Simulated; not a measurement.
# NH on Zr(0001), hcp start, 2x2 cell: work function, bands and core levels, part 4 of 4

Aim: how the adsorbate changes the work function, the valence spectrum and the core levels in NH on Zr(0001), hcp start, 2x2 cell.

DFT, PBE, plane-wave PAW, default files, scalar-relativistic (the session's first sound run).

So far, work function, upper face (eV): step 2 (the clean face) 4.16; step 3 (relaxation) 3.34; step 4 (layer-resolved bands, DOS and potential) 3.34.

### Step 5. With spin–orbit coupling

This step: DFT, PBE, plane-wave PAW, default files, with spin-orbit coupling.

Spin–orbit coupling splits and shifts levels of heavy atoms, so the bands are solved again with spinors.

input.yaml reads:

```yaml
crystal:
  lattice:
    - [6.46, 0.0, 0.0]
    - [3.23, 5.5945241084, 0.0]
    - [0.0, 0.0, 24.935]
  atoms:
    - { symbol: H, position: [0.3334203786, 0.3333334311, 0.704374877] }
    - { symbol: "N", position: [0.3334448459, 0.3333332454, 0.6630332869] }
    - { symbol: Zr, position: [6.8571e-05, -7.145e-07, 0.6020915516] }
    - { symbol: Zr, position: [0.4966509838, 0.0067408026, 0.6151281705] }
    - { symbol: Zr, position: [0.0067533865, 0.4966333075, 0.6151285375] }
    - { symbol: Zr, position: [0.4966476181, 0.4966248464, 0.6151277431] }
    - { symbol: Zr, position: [0.8282599969, 0.3436116797, 0.5104744739] }
    - { symbol: Zr, position: [0.3333973441, 0.3333323712, 0.5139126928] }
    - { symbol: Zr, position: [0.8282493256, 0.8281825267, 0.5104780966] }
    - { symbol: Zr, position: [0.3436560182, 0.8282044257, 0.5104709143] }
    - { symbol: Zr, position: [0.0, 0.0, 0.404451574] }
    - { symbol: Zr, position: [0.5, 0.0, 0.404451574] }
    - { symbol: Zr, position: [0.0, 0.5, 0.404451574] }
    - { symbol: Zr, position: [0.5, 0.5, 0.404451574] }
    - { symbol: Zr, position: [0.833333333, 0.333333333, 0.300782033] }
    - { symbol: Zr, position: [0.333333333, 0.333333333, 0.300782033] }
    - { symbol: Zr, position: [0.833333333, 0.833333333, 0.300782033] }
    - { symbol: Zr, position: [0.333333333, 0.833333333, 0.300782033] }
kpoints:
  mp_grid: { grid: [6, 6, 1] }
  band_path:
    path:
      - [0.6666666666667, 0.3333333333333, 0.0]
      - [0.0, 0.0, 0.0]
      - [0.5, 0.0, 0.0]
      - [0.6666666666667, 0.3333333333333, 0.0]
    npoints: 20
scf:
  occupations: { method: fermi_dirac, width: 0.05 }
  n_extra_bands: 50
hamiltonian:
  xc: pbe
  pseudopotentials: { kind: paw_fr }
output:
  forces: true
  write_potential: true
  volumetric_format: []
  fatbands: true
efield:
  axis: 3
  dipole_correction: true
magnetization:
  noncollinear: true
  spin_orbit: true
```

Command:

```
> dft run input.yaml --threads 8 --pin off --max-ram 20480MiB --backend cpu --events-out ev --progress --plain --runs-dir out
```

Numbers of over 12 decimals in the logs are rounded to 6 here.

The log of the run:

```text
[...]
non-collinear run that drives no moment, with spin-orbit: no starting moment large enough to seed its density (crystal.atoms[].spin), no starting occupations that ask for one, no magnetisation constraint and no magnetic field, so the semilocal B_xc is pinned to zero
Crystal: 18 atoms, lattice volume = 901.167 Å³
Basis set: ecut = 420 eV, 17603 PW (Γ), exchange–correlation on 90×90×360 points (8 copies of the dense FFT grid, shifted against one another)
Bands: 248, of which v1, the nominal top of the filled ones, is band 198 counted from 1 (197 counted from 0)
Symmetry: 1 space group operations + 1 with time reversal
[...]
k-points: 20 of 36 (time reversal used)
Projection manifold: j_resolved (fully-relativistic pseudo-atomic orbitals)
[...]
SCF iter   1: F=—  HF=-67363.382355 eV  |F-HF|=—  |Δ(HF+E_count)|=         —  Δρ=4.34e-2  dr2=1.81e2  dr2_m=0.00e0 (ungated)  ethr=3.10e-3  |M|=0.00e0 ∫|m|=0.00e0 μB  |m|>n=0.0e0 m-floor=0.0e0 τ_xc=0.0e0  β_m=1.00  p=0.000 e·Å  D=9.19e-10 V/Å  ΔV_dip=-0.00 eV  dr2_dipole=1.32e1  V_vac-E_F(+/−)=7.34/7.34 eV  ⟨swp⟩=8.1  Hψ=26852  notcnv=0  defer=2
[...]
spin=Noncollinear: LDOS preconditioning applied to the charge; magnetization (m_x, m_y, m_z) channels mix plain (no charge-response kernel on spin).
SCF iter   2: F=—  HF=-67360.301918 eV  |F-HF|=—  |Δ(HF+E_count)|=    3.08e0  Δρ=5.62e-2  dr2=1.22e2  dr2_m=0.00e0 (ungated)  ethr=3.10e-3  |M|=0.00e0 ∫|m|=0.00e0 μB  |m|>n=0.0e0 m-floor=0.0e0 τ_xc=0.0e0  β_m=0.69  p=0.241 e·Å  D=4.85e-2 V/Å  ΔV_dip=-1.21 eV  dr2_dipole=1.29e1  V_vac-E_F(+/−)=1.55/2.76 eV  ⟨swp⟩=10.3  Hψ=22173  notcnv=0  defer=78
[...]
SCF iter  12: F=-67350.441455 eV  HF=-67350.441456 eV  |F-HF|=3.40e-8  |Δ(HF+E_count)|=   7.23e-8  Δρ=1.01e-6  dr2=4.63e-8  dr2_m=0.00e0 (ungated)  ethr=5.05e-11  |M|=0.00e0 ∫|m|=0.00e0 μB  |m|>n=0.0e0 m-floor=0.0e0 τ_xc=0.0e0  p=0.168 e·Å  D=3.36e-2 V/Å  ΔV_dip=-0.84 eV  dr2_dipole=6.96e-9  V_vac-E_F(+/−)=3.34/4.18 eV  ⟨swp⟩=26.9  Hψ=40853  notcnv=0
[...]
SCF 1 converged in 12 iterations: F = -67350.441455 eV  dr2 = 4.63e-8
[...]
WARN: pass on a band path, mesh or list of k-points: the 61 k-points are solved 12 at a time at the most, because the 17.60 GiB of host memory that the pass is priced against does not hold them all with the solver's workspace as planned. The pass can take longer, above all where fewer k-points are solved at a time than the run has threads. As a rule a larger memory budget leaves room for more at once. The budget is what a run with no `--max-ram-frac` typed is planned for, 0.8 of the host's memory or its container's limit. More memory there lifts it, and so does a share over 0.88 that is typed (of such a share the budget is ten elevenths): [rest of the remark cut]
[...]
SCF converged after 12 iterations
Magnetization: |M| = 0.0000 μB,  M = (+0.0000, +0.0000, +0.0000) μB
Absolute magnetization: 0.0000 μB (∫|m|)
  site 0: m = (+0.0000, +0.0000, +0.0000) μB, |m| = 0.0000 μB  (R = 0.43 Å)
  site 1: m = (+0.0000, +0.0000, +0.0000) μB, |m| = 0.0000 μB  (R = 0.43 Å)
  site 2: m = (+0.0000, +0.0000, +0.0000) μB, |m| = 0.0000 μB  (R = 1.23 Å)
  site 3: m = (+0.0000, +0.0000, +0.0000) μB, |m| = 0.0000 μB  (R = 0.90 Å)
  site 4: m = (+0.0000, +0.0000, +0.0000) μB, |m| = 0.0000 μB  (R = 0.90 Å)
  site 5: m = (+0.0000, +0.0000, +0.0000) μB, |m| = 0.0000 μB  (R = 0.90 Å)
  site 6: m = (+0.0000, +0.0000, +0.0000) μB, |m| = 0.0000 μB  (R = 1.23 Å)
  site 7: m = (+0.0000, +0.0000, +0.0000) μB, |m| = 0.0000 μB  (R = 1.29 Å)
  site 8: m = (+0.0000, +0.0000, +0.0000) μB, |m| = 0.0000 μB  (R = 1.23 Å)
  site 9: m = (+0.0000, +0.0000, +0.0000) μB, |m| = 0.0000 μB  (R = 1.23 Å)
  site 10: m = (+0.0000, +0.0000, +0.0000) μB, |m| = 0.0000 μB  (R = 1.31 Å)
  site 11: m = (+0.0000, +0.0000, +0.0000) μB, |m| = 0.0000 μB  (R = 1.31 Å)
  site 12: m = (+0.0000, +0.0000, +0.0000) μB, |m| = 0.0000 μB  (R = 1.31 Å)
  site 13: m = (+0.0000, +0.0000, +0.0000) μB, |m| = 0.0000 μB  (R = 1.31 Å)
  site 14: m = (+0.0000, +0.0000, +0.0000) μB, |m| = 0.0000 μB  (R = 1.31 Å)
  site 15: m = (+0.0000, +0.0000, +0.0000) μB, |m| = 0.0000 μB  (R = 1.31 Å)
  site 16: m = (+0.0000, +0.0000, +0.0000) μB, |m| = 0.0000 μB  (R = 1.31 Å)
  site 17: m = (+0.0000, +0.0000, +0.0000) μB, |m| = 0.0000 μB  (R = 1.31 Å)
Free energy (F): -67350.441455 eV
[...]
Internal energy: -67350.236851 eV  (E = F + TS)
E sigma→0 (E₀):  -67350.339153 eV
Entropy (-TS):   -0.204605 eV (-11.367 meV/atom)
Fermi energy:    3.816565 eV
Dipole field:    D = 0.033701 V/Å  (p = 0.167837 e·Å, saw-weighted, corrected)
Work function:   Φ+ = 3.3428 eV   Φ− = 4.1829 eV
[...]
--- Forces (eV/Å), atoms counted from 1 ---
  atom   1  H      0.00006039    -0.00000118    -0.00230082
  atom   2  N     -0.00307424     0.00000590     0.00670559
  atom   3  Zr    -0.00101142     0.00001413     0.00560074
  atom   4  Zr    -0.00006389     0.00751623    -0.00219661
  atom   5  Zr     0.00864808    -0.00501439    -0.00157744
  atom   6  Zr    -0.00445863    -0.00252185    -0.00281835
  atom   7  Zr    -0.00024081    -0.00017601     0.00050590
  atom   8  Zr    -0.00054413     0.00001669    -0.00300708
  atom   9  Zr     0.00036498     0.00035192     0.00036882
  atom  10  Zr     0.00008972    -0.00018861     0.00064561
  atom  11  Zr    -0.00030045     0.00000285    -0.78028568
  atom  12  Zr     0.00010797     0.00563300    -0.48282455
  atom  13  Zr     0.00495004    -0.00279369    -0.48267550
  atom  14  Zr    -0.00481877    -0.00284258    -0.48297971
  atom  15  Zr     0.00008639    -0.04291610     0.55313648
  atom  16  Zr     0.00010335     0.00000013     0.56732678
  atom  17  Zr     0.03721678     0.02143620     0.55317558
  atom  18  Zr    -0.03711547     0.02147748     0.55309761
  max |Σ_I F_I| component: 1.03e-4 eV/Å
--- Band table (eV; the first three rows and the last of 20) ---
  k-point 0: bands = [... 194 lower, 4.1707, 4.1707, 4.3399, 4.3399, 4.4541, 4.4541, 4.4839, 4.4839, ... 46 higher]
  k-point 1: bands = [... 194 lower, 4.0855, 4.0877, 4.1431, 4.1483, 4.2262, 4.2339, 4.3267, 4.3304, ... 46 higher]
  k-point 2: bands = [... 194 lower, 3.7702, 3.7796, 3.8847, 3.8853, 3.9019, 3.9054, 3.9117, 3.9247, ... 46 higher]
  k-point 19: bands = [... 194 lower, 3.5380, 3.5380, 3.5956, 3.5956, 3.6181, 3.6181, 3.6917, 3.6917, ... 46 higher]
```

It took 18 min on 8 threads of Intel Xeon 6975P-C (Granite Rapids), shared host; peak memory 16 GiB.

This step gave:

```
free energy               : -67350.4415 eV
energy at zero smearing   : -67350.3392 eV
smearing term TS          : 0.2046 eV
work function, lower face : 4.182 eV
```

The electronic bands at the labelled points (eV, zero at the Fermi level; # counts the bands kept):

| point | #65 | #66 | #67 | #68 | #69 | #70 | #71 | #72 |
| --- | --- | --- | --- | --- | --- | --- | --- | --- |
| K | -0.40 | -0.40 | -0.29 | -0.28 | -0.01 | 0.03 | 0.03 | 0.07 |
| halfway | 0.14 | 0.15 | 0.20 | 0.21 | 0.30 | 0.31 | 0.32 | 0.32 |
| Γ | 0.64 | 0.64 | 0.67 | 0.67 | 0.74 | 0.74 | 0.77 | 0.77 |
| halfway | 0.31 | 0.31 | 0.34 | 0.34 | 0.34 | 0.35 | 0.42 | 0.43 |
| M | -0.20 | -0.20 | -0.12 | -0.12 | -0.03 | -0.03 | 0.11 | 0.11 |
| halfway | -0.25 | -0.25 | -0.16 | -0.15 | -0.08 | -0.07 | -0.04 | -0.03 |
| K | -0.40 | -0.40 | -0.29 | -0.28 | -0.01 | 0.03 | 0.03 | 0.07 |

Of the projections kept (adsorbate, layer 1, layer 2, layer 3, remaining atoms, not projected), the largest for each band there; the rest of the weight can lie on other orbitals:

```
point                   #65                   #66                   #67                   #68                   #69                   #70                   #71                   #72
    K  remaining atoms 0.61  remaining atoms 0.62          layer 1 0.65          layer 1 0.65  remaining atoms 0.47          layer 1 0.47  remaining atoms 0.35  remaining atoms 0.32
    Γ          layer 1 0.45          layer 1 0.45          layer 1 0.43          layer 1 0.43    not projected 0.38    not projected 0.38          layer 2 0.45          layer 2 0.45
    M          layer 1 0.39          layer 1 0.39  remaining atoms 0.52  remaining atoms 0.52  remaining atoms 0.47  remaining atoms 0.47          layer 1 0.44          layer 1 0.44
    K  remaining atoms 0.61  remaining atoms 0.62          layer 1 0.65          layer 1 0.65  remaining atoms 0.47          layer 1 0.47  remaining atoms 0.35  remaining atoms 0.32
```

Side by side:

```
                      quantity  this run  base run  difference
work function, upper face (eV)    3.3434     3.343      4.0e-4
work function, lower face (eV)    4.1821    4.1814      7.0e-4
```

Of the bands kept, 18 cross the Fermi level on this path (spinor bands, one electron each).

### Step 6. Core levels by total-energy differences

This step: DFT, PBE, plane-wave PAW, default files, scalar-relativistic.

XPS shifts tell sites apart. Each chosen atom gets a core hole in a self-consistent pass of its own.

input.yaml reads:

```yaml
crystal:
  lattice:
    - [6.46, 0.0, 0.0]
    - [3.23, 5.5945241084, 0.0]
    - [0.0, 0.0, 24.935]
  atoms:
    - { symbol: H, position: [0.3334203786, 0.3333334311, 0.704374877] }
    - { symbol: N_h, position: [0.3334448459, 0.3333332454, 0.6630332869] }
    - { symbol: Zr_h, position: [6.8571e-05, -7.145e-07, 0.6020915516] }
    - { symbol: Zr, position: [0.4966509838, 0.0067408026, 0.6151281705] }
    - { symbol: Zr, position: [0.0067533865, 0.4966333075, 0.6151285375] }
    - { symbol: Zr_h, position: [0.4966476181, 0.4966248464, 0.6151277431] }
    - { symbol: Zr, position: [0.8282599969, 0.3436116797, 0.5104744739] }
    - { symbol: Zr, position: [0.3333973441, 0.3333323712, 0.5139126928] }
    - { symbol: Zr, position: [0.8282493256, 0.8281825267, 0.5104780966] }
    - { symbol: Zr, position: [0.3436560182, 0.8282044257, 0.5104709143] }
    - { symbol: Zr_h, position: [0.0, 0.0, 0.404451574] }
    - { symbol: Zr, position: [0.5, 0.0, 0.404451574] }
    - { symbol: Zr, position: [0.0, 0.5, 0.404451574] }
    - { symbol: Zr, position: [0.5, 0.5, 0.404451574] }
    - { symbol: Zr, position: [0.833333333, 0.333333333, 0.300782033] }
    - { symbol: Zr, position: [0.333333333, 0.333333333, 0.300782033] }
    - { symbol: Zr, position: [0.833333333, 0.833333333, 0.300782033] }
    - { symbol: Zr, position: [0.333333333, 0.833333333, 0.300782033] }
kpoints:
  mp_grid: { grid: [6, 6, 1] }
scf:
  occupations: { method: fermi_dirac, width: 0.05 }
  n_extra_bands: 14
hamiltonian:
  xc: pbe
  pseudopotentials: { kind: paw }
output:
  forces: true
  write_potential: true
  volumetric_format: []
  core_levels:
    shells: { N_h: "1s", Zr_h: "3d" }
    counted_from: fermi_level
    add_spin: false
efield:
  axis: 3
  dipole_correction: true
```

The log of the run:

```text
[...]
Crystal: 18 atoms, lattice volume = 901.167 Å³
Basis set: ecut = 420 eV, 17603 PW (Γ), exchange–correlation on 90×90×360 points (8 copies of the dense FFT grid, shifted against one another)
Bands: 113, of which v1, the nominal top of the filled ones, is band 99 counted from 1 (98 counted from 0)
Symmetry: 1 space group operations
[...]
k-points: 20 of 36 (time reversal used)
[...]
SCF iter   1: F=—  HF=-67336.821171 eV  |F-HF|=—  |Δ(HF+E_count)|=         —  Δρ=4.65e-3  dr2=1.80e0  ethr=1.77e-3  p=0.155 e·Å  D=3.11e-2 V/Å  ΔV_dip=-0.78 eV  dr2_dipole=1.63e-1  V_vac-E_F(+/−)=3.36/4.14 eV  ⟨swp⟩=8.2  Hψ=10421  notcnv=0
[...]
SCF iter   8: F=-67336.789073 eV  HF=-67336.789073 eV  |F-HF|=4.53e-8  |Δ(HF+E_count)|=   2.33e-7  Δρ=1.91e-6  dr2=9.43e-8  ethr=5.05e-11  p=0.168 e·Å  D=3.36e-2 V/Å  ΔV_dip=-0.84 eV  dr2_dipole=1.16e-8  V_vac-E_F(+/−)=3.34/4.18 eV  ⟨swp⟩=14.0  Hψ=20672  notcnv=0
[...]
SCF 1 converged in 8 iterations: F = -67336.789073 eV  dr2 = 9.43e-8
[...]
── core hole 1/4: 1s of N_h 1 ──
── 1s of N_h 1: 396.295 eV over the cell without the hole, in 13 iterations ──
── core hole 2/4: 3d of Zr_h 2 ──
── 3d of Zr_h 2: 177.769 eV over the cell without the hole, in 13 iterations ──
── core hole 3/4: 3d of Zr_h 5 ──
── 3d of Zr_h 5: 178.077 eV over the cell without the hole, in 12 iterations ──
── core hole 4/4: 3d of Zr_h 10 ──
── 3d of Zr_h 10: 177.901 eV over the cell without the hole, in 13 iterations ──
SCF converged after 8 iterations
Free energy (F): -67336.789073 eV
[...]
Internal energy: -67336.584853 eV  (E = F + TS)
E sigma→0 (E₀):  -67336.686963 eV
Entropy (-TS):   -0.204220 eV (-11.346 meV/atom)
Fermi energy:    3.817364 eV
Dipole field:    D = 0.033566 V/Å  (p = 0.167164 e·Å, saw-weighted, corrected)
Work function:   Φ+ = 3.3439 eV   Φ− = 4.1807 eV
[...]
--- Forces (eV/Å), atoms counted from 1 ---
  atom   1  H        0.00006086    -0.00000118    -0.00262471
  atom   2  N_h     -0.00307335     0.00000633     0.00850640
  atom   3  Zr_h    -0.00101349     0.00001288     0.00397609
  atom   4  Zr      -0.00006303     0.00730676    -0.00326745
  atom   5  Zr       0.00846681    -0.00490818    -0.00264870
  atom   6  Zr_h    -0.00427931    -0.00241761    -0.00388836
  atom   7  Zr      -0.00023932     0.00118781     0.00118014
  atom   8  Zr      -0.00054132     0.00001689    -0.00113583
  atom   9  Zr      -0.00081547    -0.00033069     0.00104580
  atom  10  Zr       0.00127091    -0.00087003     0.00131793
  atom  11  Zr_h    -0.00030143     0.00000258    -0.78188806
  atom  12  Zr       0.00010616     0.00550733    -0.48325363
  atom  13  Zr       0.00484076    -0.00273133    -0.48310455
  atom  14  Zr      -0.00471089    -0.00277898    -0.48340471
  atom  15  Zr       0.00010178    -0.04281520     0.55376410
  atom  16  Zr       0.00008919    -0.00000550     0.56820438
  atom  17  Zr       0.03712445     0.02137976     0.55380406
  atom  18  Zr      -0.03702295     0.02143882     0.55372514
  max |Σ_I F_I| component: 3.08e-4 eV/Å
--- Band table (eV; the first three rows and the last of 20) ---
  k-point 0: bands = [... 95 lower, 3.9662, 4.0406, 4.1722, 4.3422, 4.4720, 4.4721, 4.5555, 4.6023, ... 10 higher]
  k-point 1: bands = [... 95 lower, 3.9334, 3.9578, 4.0877, 4.1471, 4.2315, 4.3326, 4.3400, 4.4414, ... 10 higher]
  k-point 2: bands = [... 95 lower, 3.6745, 3.7383, 3.7754, 3.8881, 3.9044, 3.9170, 3.9867, 4.0914, ... 10 higher]
  k-point 19: bands = [... 95 lower, 3.3730, 3.5159, 3.5332, 3.5965, 3.6174, 3.6919, 3.7837, 3.9262, ... 10 higher]
--- Core levels from the Fermi level (as output.core_levels.counted_from types it; a hole's nearest image at 6.5 Å) ---
  the holes have no spin, as output.core_levels.add_spin types it
  atom         alike  shell      binding/eV   shift/eV difference/eV images/eV   SCF
  N_h 1            1     1s         396.295     +0.000       396.295         –    13
  Zr_h 2           1     3d         177.769     +0.000       177.769         –    13
  Zr_h 5           1     3d         178.077     +0.309       178.077         –    12
  Zr_h 10          1     3d         177.901     +0.133       177.901         –    13
  the dataset of N_h with a 1s hole: scattering error 0.002 eV (0.002 eV in the local channel); free atom: scalar-relativistic, large and small components
  the dataset of Zr_h with a 3d hole: scattering error 0.000 eV; free atom: scalar-relativistic, large and small components
  the two lines of Zr_h's 3d: 3d3/2 +1.430 eV and 3d5/2 -0.953 eV off its levels, 2 : 3 in strength
```

It took 1.9 min on 8 threads; peak memory 4.8 GiB; 15 min of CPU time.

Numbers from this step:

```yaml
free_energy: -67336.7891 eV
energy_at_zero_smearing: -67336.6870 eV
smearing_term_ts: 0.2042 eV
work_function_lower_face: 4.181 eV
```

Each level is the free energy with the hole less that without it. The electron goes to the Fermi level, so the difference is a binding energy from E_F. The hole's nearest image is 6.5 Å away, and the holes carry no spin, so absolute levels are rough.

```csv
atom,region,shell,level (eV),shift (eV),"potential at nucleus, shift (V)",j lines (eV),doubts
N2,adsorbate,1s,396.29,-,+0.00,-,-
Zr3,layer 1,3d,177.77,-0.13,+0.03,179.20 / 176.82,-
Zr6,layer 1,3d,178.08,+0.18,+0.19,179.51 / 177.12,-
Zr11,layer 3,3d,177.90,+0.00,+0.00,179.33 / 176.95,-
```

Levels of p, d and f shells are means over their two j lines, weighted by degeneracy; the splitting comes from the atom's own solve. Shifts count from the last listed atom of each element. A higher potential at the nucleus binds core electrons more tightly, so that column is a rough initial-state shift.

The Zr 3d lines of the listed atoms alone (other atoms of the cell aren't counted), as Gaussians 0.5 eV wide, no depth weighting. Intensity against Zr 3d level; read off at these points:

Zr 3d level (eV), intensity (%) and a bar:
```
  175.750          0 
  176.000          0 
  176.250          1 
  176.500         18 #####
  176.750         72 #####################
  176.959        100 ##############################
  177.000         99 ##############################
  177.250         52 ################
  177.500         10 ###
  177.750          1 
  178.000          0 
  178.250          0 
  178.500          0 
  178.750          4 #
  179.000         26 ########
  179.250         63 ###################
  179.340         67 ####################
  179.500         55 #################
  179.750         18 ######
  180.000          2 #
  180.250          0 
  180.500          0
```

### Step 7. Results

```json
{
 "work function": "3.34 eV (other face 4.18 eV)",
 "change from the clean face": "-0.82 eV",
 "Zr 4d centre of the filled part above −10 eV, from the plotted curve, layer 1": "-1.50 eV",
 "Zr 4d centre of the filled part above −10 eV, from the plotted curve, layer 3": "-1.40 eV",
 "Zr core shifts among the listed atoms, from the last listed one": "-0.13 to +0.18 eV"
}
```

In words: The Fermi level of NH on Zr(0001), hcp start, 2x2 cell lies 3.34 eV (other face 4.18 eV) below the vacuum, a change of -0.82 eV from the clean face. Only the strongest levels a point were stored, too few to count surface states. After relaxation N2 stands 1.28 Å above the top layer, bonded to 3 Zr atoms at 2.18 Å. The bare lower face differs from the lower face of the clean 1×1 slab by 0.00 eV, a measure of the error from mesh and slab. Core shifts: Zr -0.13 to +0.18 eV. Among the sites run, the most bound Zr 3d level is that of Zr6 (layer 1), bonded to 9 Zr and 1 N; the least bound, 0.31 eV shallower, that of Zr3 (layer 1), bonded to 9 Zr. At 21.2 eV the valence spectrum has its highest listed peaks within 10.8 eV at 0.1 eV (Zr 4d), 0.8 eV (Zr 4d), 1.9 eV (Zr 4d) and 3.9 eV (N 2p). At 1486.7 eV the valence spectrum has its highest listed peaks within 13 eV at 0.1 eV (Zr 4d), 0.8 eV (Zr 4d) and 1.9 eV (Zr 4d), and the deeper Zr 4p line at 26.8 eV is higher still (without the spin–orbit splitting that a measurement shows). The shell named is the one with most of the intensity, cross sections included, not always the one with most states there. With spin-orbit coupling on, the work function stays within 0.02 eV. The slab's own atoms span 7.8 Å, so bulk bands appear as a few quantum-well levels, and states of the two faces can mix. The program warns of density or levels in the vacuum in some of these runs, so vacuum levels and energy differences can be a little off.

[Logs are printed without paths, hosts, clocks, repeated set-up lines and the standing remarks that a program may print on its own settings, such as how far it seeks lower states.]

[Hosts, paths, dates, database ids (printed as entryN), source tags and the programs' standing remarks are cut or masked in the printed files.]

[Maps of the electrostatic potential energy from the program leave out the sawtooth potential of an applied field or a dipole correction, so their vacuum need not be flat; work functions include it.]
